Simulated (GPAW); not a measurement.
**P K ELNES/XANES of zinc-blende (GaP)₁₋ₓ(InP)ₓ at x = 0.875 from DFT**

Aim: the P K edge in zinc-blende (GaP)₁₋ₓ(InP)ₓ at x = 0.875, one member of a composition series.

Method: X-ray absorption from dipole matrix elements to empty bands, plane-wave PAW LDA, in GPAW 26.7.0.

Report form: the programs' logs are mostly left out.

### Step 1. Set-up

The cell holds 16 atoms: 7 In, 8 P and 1 Ga. Its edges and angles: a = 8.226 Å, b = 8.226 Å, c = 8.226 Å, α = 60.0°, β = 60.0°, γ = 60.0°. 16-atom zinc-blende cell, 7 of 8 Ga sites taken by In at random, lattice constants typed for the ends and interpolated (Vegard).

As a file:

```cif
data_structure
_symmetry_space_group_name_H-M 'P 1'
_symmetry_Int_Tables_number 1
_cell_length_a 8.2261
_cell_length_b 8.2261
_cell_length_c 8.2261
_cell_angle_alpha 60.000
_cell_angle_beta 60.000
_cell_angle_gamma 60.000
_cell_volume 393.61
loop_
_atom_site_label
_atom_site_type_symbol
_atom_site_fract_x
_atom_site_fract_y
_atom_site_fract_z
_atom_site_occupancy
In1 In 0.99884 0.99925 0.99844 1
P2 P 0.12328 0.12435 0.11984 1
In3 In 0.99998 0.00156 0.49911 1
P4 P 0.12661 0.12346 0.62433 1
In5 In 0.99890 0.50078 0.00009 1
P6 P 0.12330 0.62610 0.12725 1
Ga7 Ga 0.99881 0.50144 0.49946 1
P8 P 0.12452 0.62407 0.62503 1
In9 In 0.50165 0.00093 0.00155 1
P10 P 0.62579 0.12548 0.12672 1
In11 In 0.50232 0.99718 0.49822 1
P12 P 0.62363 0.12143 0.62271 1
In13 In 0.50157 0.49793 0.99910 1
P14 P 0.62425 0.62073 0.12635 1
In15 In 0.49884 0.50110 0.49792 1
P16 P 0.62387 0.62108 0.62303 1
```

### Step 2. Relaxation

Bond lengths around the absorber set the edge shape, so the atoms are relaxed before any spectrum.

relax.py reads:

```python
import numpy as np
from ase import Atoms
from ase.parallel import parprint, paropen
from gpaw import GPAW, PW, FermiDirac, Mixer, MixerDif, setup_paths
from ase.optimize import BFGS

atoms = Atoms('InPInPInPGaPInPInPInPInP',
    cell=[[0, 5.81675, 5.81675],
     [5.81675, 0, 5.81675],
     [5.81675, 5.81675, 0]],
    scaled_positions=[[0.998837, 0.999251, 0.99844],
     [0.123276, 0.124351, 0.119842],
     [0.999984, 0.001559, 0.499109],
     [0.126614, 0.123459, 0.624332],
     [0.998896, 0.500783, 0.000088],
     [0.123296, 0.626097, 0.127254],
     [0.99881, 0.501442, 0.499464],
     [0.124525, 0.624072, 0.625026],
     [0.501651, 0.000935, 0.001549],
     [0.625792, 0.125479, 0.126717],
     [0.502319, 0.997184, 0.498216],
     [0.623627, 0.121427, 0.622714],
     [0.501572, 0.497928, 0.999104],
     [0.624254, 0.620732, 0.126348],
     [0.498844, 0.5011, 0.497922],
     [0.623873, 0.621081, 0.623026]],
    pbc=True)
atoms.calc = GPAW(legacy_gpaw=True, mode=PW(400, force_complex_dtype=True), xc='LDA', setups={},
    kpts={'size': (3, 3, 3), 'gamma': True}, occupations=FermiDirac(0.08),
    charge=0, mixer=Mixer(0.1, 5, 50), maxiter=150,
    convergence={'density': 0.0001, 'eigenstates': 1e-6}, txt='relax.txt')
steps = []
opt = BFGS(atoms, logfile='-')
opt.attach(lambda: steps.append([atoms.get_potential_energy(), float(np.linalg.norm(atoms.get_forces(), axis=1).max())]))
done = opt.run(fmax=0.05, steps=30)
out = dict(done=bool(done), steps=steps, frac=atoms.get_scaled_positions().tolist())
import json
with paropen('out.json', 'w') as f:
    json.dump(out, f)
```

On the command line:

```
$ OMP_NUM_THREADS=1 mpirun -n 4 gpaw python relax.py
```

It took 4.6 min on 4 MPI ranks of Arm Neoverse V1, shared host; peak memory 0.37 GiB.

In 5 steps the energy fell by 228 meV (energies extrapolated to zero smearing) and the largest force to 0.044 eV/Å. Atom 4 (P; the text counts from 1, the script from 0) is among those that moved most, by 0.10 Å.

### Step 3. Ground state of the crystal

The ground state comes first: it tells whether the system has a gap, which decides how the excited electron is treated.

scf.py reads:

```python
import numpy as np
from ase import Atoms
from ase.parallel import parprint, paropen
from gpaw import GPAW, PW, FermiDirac, Mixer, MixerDif, setup_paths
from gpaw.test import gen
setup_paths.insert(0, '.')
gen('P', name='nch1s', xcname='LDA', corehole=(1, 0, 0), write_xml=True)
from gpaw.mpi import world
world.barrier()

atoms = Atoms('InPInPInPGaPInPInPInPInP',
    cell=[[0, 5.81675, 5.81675],
     [5.81675, 0, 5.81675],
     [5.81675, 5.81675, 0]],
    scaled_positions=[[0.0003313, 0.9990308, 0.9978827],
     [0.1254856, 0.124545, 0.122753],
     [0.9998954, 0.0008444, 0.497741],
     [0.1208932, 0.1386895, 0.6184803],
     [0.9997774, 0.499727, 0.0000785],
     [0.1200183, 0.6195817, 0.1393002],
     [0.9995725, 0.4995644, 0.5003971],
     [0.1188541, 0.6209617, 0.6202845],
     [0.5002104, 0.9997056, 0.0000422],
     [0.6249594, 0.1245508, 0.1248655],
     [0.5005069, 0.9966627, 0.500315],
     [0.6247418, 0.1227549, 0.6252326],
     [0.4993512, 0.5000106, 0.9988667],
     [0.6244704, 0.6249112, 0.124056],
     [0.4983946, 0.4979253, 0.4992391],
     [0.6387164, 0.6174316, 0.6196014]],
    pbc=True)
atoms.calc = calc = GPAW(legacy_gpaw=True, mode=PW(400, force_complex_dtype=True), xc='LDA', setups={1: 'nch1s'},
    kpts={'size': (3, 3, 3), 'gamma': True}, occupations=FermiDirac(0.05),
    charge=0, mixer=Mixer(0.1, 5, 50), maxiter=150,
    convergence={'density': 0.0001, 'eigenstates': 1e-6}, txt='scf.txt')
energy = atoms.get_potential_energy() + calc.get_reference_energy()
ef = calc.get_fermi_level()
out = dict(energy=energy, fermi=ef, forces=atoms.get_forces().tolist())
parprint(f'all-electron energy {energy:.4f} eV, Fermi level {ef:.4f} eV')
ev = np.array([[calc.get_eigenvalues(k, s) for k in range(len(calc.get_ibz_k_points()))] for s in range(calc.get_number_of_spins())])
out['homo'], out['lumo'], out['counts'] = ev[ev < ef].max(), ev[ev > ef].min(), sorted(set((ev < ef).sum((0, 2)).tolist()))
out['filled'] = (ev[:, 0] < ef).sum(1).tolist()
import json
with paropen('out.json', 'w') as f:
    json.dump(out, f)
```

On the command line:

```
$ OMP_NUM_THREADS=1 mpirun -n 4 gpaw python scf.py
```

The job ended after 81 s (4 MPI ranks; peak memory 0.37 GiB; 5.4 min of CPU time).

The mesh shows a gap of 0.46 eV. The excited electron is kept all the same, so that all members of the series, with or without a gap, are treated alike.

### Step 4. Cell without a hole, the energy reference

The photon energy needs a difference of total energies, so the cell and mesh of the coming hole run are first run without a hole.

Changes to scf.py since step 3:

```diff
@@ -32,3 +32,3 @@
 atoms.calc = calc = GPAW(legacy_gpaw=True, mode=PW(400, force_complex_dtype=True), xc='LDA', setups={1: 'nch1s'},
-    kpts={'size': (3, 3, 3), 'gamma': True}, occupations=FermiDirac(0.05),
+    kpts={'size': (3, 3, 3), 'gamma': True}, occupations=FermiDirac(0.02),
     charge=0, mixer=Mixer(0.1, 5, 50), maxiter=150,
```

Run time: 82 s. Hardware: 4 MPI ranks; peak memory 0.37 GiB; 5.4 min of CPU time.

Reference energy: -1245907.294 eV with the cores included.

### Step 5. Spectrum with XCH, P atom 2

The holes are 8.2 Å apart. In GPAW the data set carries the hole's charge, so charge=0 means a charged cell and charge=-1 a neutral one. The excited electron is kept in the cell, where it fills the lowest empty states and screens the hole. After the field has converged, empty bands are computed with the density fixed and the dipole matrix elements are summed.

The absorber has 4 In at 2.52 Å (tetrahedral).

xas.py reads:

```python
import numpy as np
from ase import Atoms
from ase.parallel import parprint, paropen
from gpaw import GPAW, PW, FermiDirac, Mixer, MixerDif, setup_paths
from gpaw.test import gen
setup_paths.insert(0, '.')
gen('P', name='fch1s', xcname='LDA', corehole=(1, 0, 1), write_xml=True)
from gpaw.mpi import world
world.barrier()

atoms = Atoms('InPInPInPGaPInPInPInPInP',
    cell=[[0, 5.81675, 5.81675],
     [5.81675, 0, 5.81675],
     [5.81675, 5.81675, 0]],
    scaled_positions=[[0.0003313, 0.9990308, 0.9978827],
     [0.1254856, 0.124545, 0.122753],
     [0.9998954, 0.0008444, 0.497741],
     [0.1208932, 0.1386895, 0.6184803],
     [0.9997774, 0.499727, 0.0000785],
     [0.1200183, 0.6195817, 0.1393002],
     [0.9995725, 0.4995644, 0.5003971],
     [0.1188541, 0.6209617, 0.6202845],
     [0.5002104, 0.9997056, 0.0000422],
     [0.6249594, 0.1245508, 0.1248655],
     [0.5005069, 0.9966627, 0.500315],
     [0.6247418, 0.1227549, 0.6252326],
     [0.4993512, 0.5000106, 0.9988667],
     [0.6244704, 0.6249112, 0.124056],
     [0.4983946, 0.4979253, 0.4992391],
     [0.6387164, 0.6174316, 0.6196014]],
    pbc=True)
atoms.calc = calc = GPAW(legacy_gpaw=True, mode=PW(400, force_complex_dtype=True), xc='LDA', setups={1: 'fch1s'},
    kpts={'size': (3, 3, 3), 'gamma': True}, occupations=FermiDirac(0.04),
    charge=-1, mixer=Mixer(0.1, 5, 50), maxiter=150,
    convergence={'density': 0.0001, 'eigenstates': 1e-6}, txt='scf.txt')
energy = atoms.get_potential_energy() + calc.get_reference_energy()
ef = calc.get_fermi_level()
out = dict(energy=energy, fermi=ef, forces=atoms.get_forces().tolist())
parprint(f'all-electron energy {energy:.4f} eV, Fermi level {ef:.4f} eV')
ev = np.array([[calc.get_eigenvalues(k, s) for k in range(len(calc.get_ibz_k_points()))] for s in range(calc.get_number_of_spins())])
out['homo'], out['lumo'], out['counts'] = ev[ev < ef].max(), ev[ev > ef].min(), sorted(set((ev < ef).sum((0, 2)).tolist()))
out['filled'] = (ev[:, 0] < ef).sum(1).tolist()

from ase.units import Ha
from gpaw.xas import dipole_matrix_elements
nb = int(calc.get_number_of_electrons() / 2) + 201
top, nb = nb, nb + 8 + nb // 12
nscf = calc.fixed_density(kpts={'size': (4, 4, 4), 'gamma': True}, nbands=nb,
    convergence={'bands': top, 'eigenstates': 5e-3}, maxiter=60, txt='nscf.txt')
cell = atoms.cell.array
ops = [cell.T @ U.T @ np.linalg.inv(cell.T) for U in nscf.wfs.kd.symmetry.op_scc]
filled = [67]  # bands filled in the ground state, by spin
E = np.arange(-6, 30, 0.1)
fwhm = np.interp(E, [4, 25], [0.9, 3.5])
Y, X, zero, highest = 0, 0, 1e9, 1e9
for spin in range(nscf.get_number_of_spins()):
    wfs = nscf.wfs
    mine = wfs.bd.get_slice()  # this rank's bands
    A = dipole_matrix_elements(wfs.setups[1])
    eps = np.zeros((wfs.kd.nibzkpts, nb))
    d = np.zeros((3, A.shape[1], wfs.kd.nibzkpts, nb), complex)
    for kpt in wfs.kpt_u:
        if kpt.s == spin and 1 in kpt.P_ani:
            eps[kpt.k, mine] = kpt.eps_n * Ha
            d[:, :, kpt.k, mine] = (kpt.weight * wfs.nspins / 2) ** 0.5 * np.inner(A, kpt.P_ani[1])
    world.sum(eps)
    world.sum(d)
    T = np.einsum('amkn,bmkn->abkn', d, d.conj()).real
    T = sum(np.einsum('ai,ijkn,bj->abkn', R, T, R) for R in ops) / len(ops)
    empty = np.ones_like(eps, bool) & (np.arange(nb) >= filled[spin])
    zero, highest = min(zero, eps[empty].min()), min(highest, eps[:, top - 1].min())
    lines = [(eps, T, empty)] if spin == 0 else lines + [(eps, T, empty)]
for eps, T, empty in lines:
    f = np.einsum('aakn->akn', T).reshape(3, -1)
    x = eps.ravel() - zero
    w = np.interp(x, E, fwhm) / 2.35482
    g = np.exp(-0.5 * ((E[:, None] - x) / w) ** 2) / (w * (2 * np.pi) ** 0.5)
    Y = Y + (f * empty.ravel()) @ g.T
    X = X + (f * ~empty.ravel()) @ g.T
out.update(E=E.round(2).tolist(), xas=Y.tolist(), xes=X.tolist(), zero=zero, valid=highest - zero, nk=len(eps), nb=nb)
for i in range(0, len(E), 10):
    parprint(f'{E[i]:7.2f}', *(f'{v:10.3e}' for v in Y[:, i]))
import json
with paropen('out.json', 'w') as f:
    json.dump(out, f)
```

On the command line:

```
$ OMP_NUM_THREADS=1 mpirun -n 4 gpaw python xas.py
```

It took 10 min on 4 MPI ranks; peak memory 0.91 GiB.

The P K spectrum, P atom 2, excited-electron core hole (neutral cell) (energy from the bottom of the conduction band, which holds the excited electron; intensity scaled to a mean of 1 over the first 20 eV):

| E (eV) | intensity |
| --- | --- |
| -2.0 | 0.00 |
| -1.0 | 0.00 |
| 0.0 | 0.01 |
| 1.0 | 0.59 |
| 2.0 | 1.78 |
| 3.0 | 1.41 |
| 4.0 | 2.17 |
| 5.0 | 1.30 |
| 6.0 | 1.42 |
| 7.0 | 1.30 |
| 8.0 | 1.12 |
| 9.0 | 0.79 |
| 10.0 | 0.53 |
| 11.0 | 0.66 |
| 12.0 | 0.91 |
| 13.0 | 1.07 |
| 14.0 | 1.05 |
| 15.0 | 0.91 |
| 16.0 | 0.76 |
| 17.0 | 0.62 |
| 18.0 | 0.57 |
| 19.0 | 0.63 |
| 20.0 | 0.72 |
| 21.0 | 0.75 |
| 22.0 | 0.80 |
| 23.0 | 0.94 |
| 24.0 | 1.08 |
| 25.0 | 1.12 |
| 26.0 | 1.04 |
| 27.0 | 0.91 |
| 28.0 | 0.85 |

Main maxima below 24 eV (height): 2.1 eV (1.79), 3.9 eV (2.19), 6.4 eV (1.58) and 13.3 eV (1.08). A K edge sees empty p states on the absorber.

The total-energy difference is 2146.91 eV. One term is added: -15.84 eV, since the hole is spin-paired here and a spin-polarised one costs that much less in the free atom (computed apart). The photon energy is then 2131.07 eV. The functional leaves an error in such absolute values: in the free atom LDA prices this hole 8.5 eV below PBE (computed apart), and PBE is itself good to a few eV.

### Step 6. Reference energy of the cell

The absorbing element, whose data set is made anew, changes for the next run, so it gets a reference energy of its own.

Changes to scf.py since step 4:

```diff
@@ -6,3 +6,3 @@
 setup_paths.insert(0, '.')
-gen('P', name='nch1s', xcname='LDA', corehole=(1, 0, 0), write_xml=True)
+gen('Ga', name='nch1s', xcname='LDA', corehole=(1, 0, 0), write_xml=True)
 from gpaw.mpi import world
@@ -31,3 +31,3 @@
     pbc=True)
-atoms.calc = calc = GPAW(legacy_gpaw=True, mode=PW(400, force_complex_dtype=True), xc='LDA', setups={1: 'nch1s'},
+atoms.calc = calc = GPAW(legacy_gpaw=True, mode=PW(400, force_complex_dtype=True), xc='LDA', setups={6: 'nch1s'},
     kpts={'size': (3, 3, 3), 'gamma': True}, occupations=FermiDirac(0.02),
```

On the command line:

```
$ OMP_NUM_THREADS=1 mpirun -n 4 gpaw python scf.py
```

Run time: 82 s. Hardware: 4 MPI ranks; peak memory 0.36 GiB; 5.5 min of CPU time.

Reference energy: -1245907.294 eV with the cores included.

### Step 7. Spectrum with XCH, Ga atom 7

The holes are 8.2 Å apart. The excited electron is kept in the cell, where it fills the lowest empty states and screens the hole. After the field has converged, empty bands are computed with the density fixed and the dipole matrix elements are summed.

The absorber has 4 P at 2.42 Å (tetrahedral).

Changes to xas.py since step 5:

```diff
@@ -6,3 +6,3 @@
 setup_paths.insert(0, '.')
-gen('P', name='fch1s', xcname='LDA', corehole=(1, 0, 1), write_xml=True)
+gen('Ga', name='fch1s', xcname='LDA', corehole=(1, 0, 1), write_xml=True)
 from gpaw.mpi import world
@@ -31,3 +31,3 @@
     pbc=True)
-atoms.calc = calc = GPAW(legacy_gpaw=True, mode=PW(400, force_complex_dtype=True), xc='LDA', setups={1: 'fch1s'},
+atoms.calc = calc = GPAW(legacy_gpaw=True, mode=PW(400, force_complex_dtype=True), xc='LDA', setups={6: 'fch1s'},
     kpts={'size': (3, 3, 3), 'gamma': True}, occupations=FermiDirac(0.04),
@@ -53,3 +53,3 @@
 E = np.arange(-6, 30, 0.1)
-fwhm = np.interp(E, [4, 25], [0.9, 3.5])
+fwhm = np.interp(E, [4, 25], [1.82, 3.5])
 Y, X, zero, highest = 0, 0, 1e9, 1e9
@@ -58,3 +58,3 @@
     mine = wfs.bd.get_slice()  # this rank's bands
-    A = dipole_matrix_elements(wfs.setups[1])
+    A = dipole_matrix_elements(wfs.setups[6])
     eps = np.zeros((wfs.kd.nibzkpts, nb))
@@ -62,5 +62,5 @@
     for kpt in wfs.kpt_u:
-        if kpt.s == spin and 1 in kpt.P_ani:
+        if kpt.s == spin and 6 in kpt.P_ani:
             eps[kpt.k, mine] = kpt.eps_n * Ha
-            d[:, :, kpt.k, mine] = (kpt.weight * wfs.nspins / 2) ** 0.5 * np.inner(A, kpt.P_ani[1])
+            d[:, :, kpt.k, mine] = (kpt.weight * wfs.nspins / 2) ** 0.5 * np.inner(A, kpt.P_ani[6])
     world.sum(eps)
```

On the command line:

```
$ OMP_NUM_THREADS=1 mpirun -n 4 gpaw python xas.py
```

Wall time 9.8 min (4 MPI ranks); peak memory 0.9 GiB.

The Ga K spectrum, Ga atom 7, excited-electron core hole (neutral cell) (energy from the bottom of the conduction band, which holds the excited electron; intensity scaled to a mean of 1 over the first 20 eV):

| E (eV) | intensity |
| --- | --- |
| -2.0 | 0.00 |
| -1.0 | 0.01 |
| 0.0 | 0.10 |
| 1.0 | 0.48 |
| 2.0 | 1.04 |
| 3.0 | 1.42 |
| 4.0 | 1.87 |
| 5.0 | 1.55 |
| 6.0 | 1.04 |
| 7.0 | 0.99 |
| 8.0 | 1.02 |
| 9.0 | 1.03 |
| 10.0 | 1.11 |
| 11.0 | 1.10 |
| 12.0 | 1.03 |
| 13.0 | 1.00 |
| 14.0 | 0.94 |
| 15.0 | 0.88 |
| 16.0 | 0.82 |
| 17.0 | 0.73 |
| 18.0 | 0.68 |
| 19.0 | 0.70 |
| 20.0 | 0.77 |
| 21.0 | 0.83 |
| 22.0 | 0.89 |
| 23.0 | 0.97 |
| 24.0 | 1.05 |
| 25.0 | 1.06 |
| 26.0 | 0.98 |
| 27.0 | 0.84 |
| 28.0 | 0.69 |
| 29.0 | 0.60 |

Main maxima below 28 eV (height): 4.2 eV (1.89), 10.4 eV (1.12) and 24.6 eV (1.06). 

The energy difference (zero at 10381 eV) isn't read as a photon energy: for so heavy an absorber the terms left out (the hole's spin, the functional's error) amount to tens of eV or more.

### Step 8. Outcome

```yaml
absorber_and_edge: P K, atom 2 of the ground-state input (counted from 1)
surroundings: 4 In at 2.52 Å (tetrahedral)
highest_intensity_below_16_ev: 3.9 eV above the zero, height 2.19
photon_energy_of_the_zero_with_the_added_terms: 2131.1 eV (raw 2146.9 eV; LDA puts this hole about 8 eV below PBE, itself good to a few eV)
```

The P K edge of atom 2, with 4 In at 2.52 Å (tetrahedral), has its highest intensity of the first 16 eV at 3.9 eV above the zero, near 2135 eV in photon energy (LDA puts this hole about 8 eV below PBE, itself good to a few eV), 2.2 times the mean level of the first 20 eV (Gaussian full width 0.9 eV up to 4 eV, rising linearly to 3.5 eV at 25 eV). The mesh is coarse (0.23 Å⁻¹ between points), so small maxima may be mesh ripples. Lifetime broadening is put in by hand, and intensities beyond about 20 eV depend on it and on the partial waves.

[Logs are printed without paths, hosts, clocks, repeated set-up lines and the standing remarks that a program may print on its own settings, such as how far it seeks lower states.]

[Hosts, paths, dates, database ids (printed as entryN), source tags and the programs' standing remarks are cut or masked in the printed files.]

[Lists of maxima count a maximum above −3 eV only where it reaches 4 % of the highest in the window and stands out from its surroundings by 2 % of it (1.5 % where it reaches 55 %); shoulders and weaker maxima are passed over, and of the rest the first, up to two pre-edge ones and the few strongest are named.]
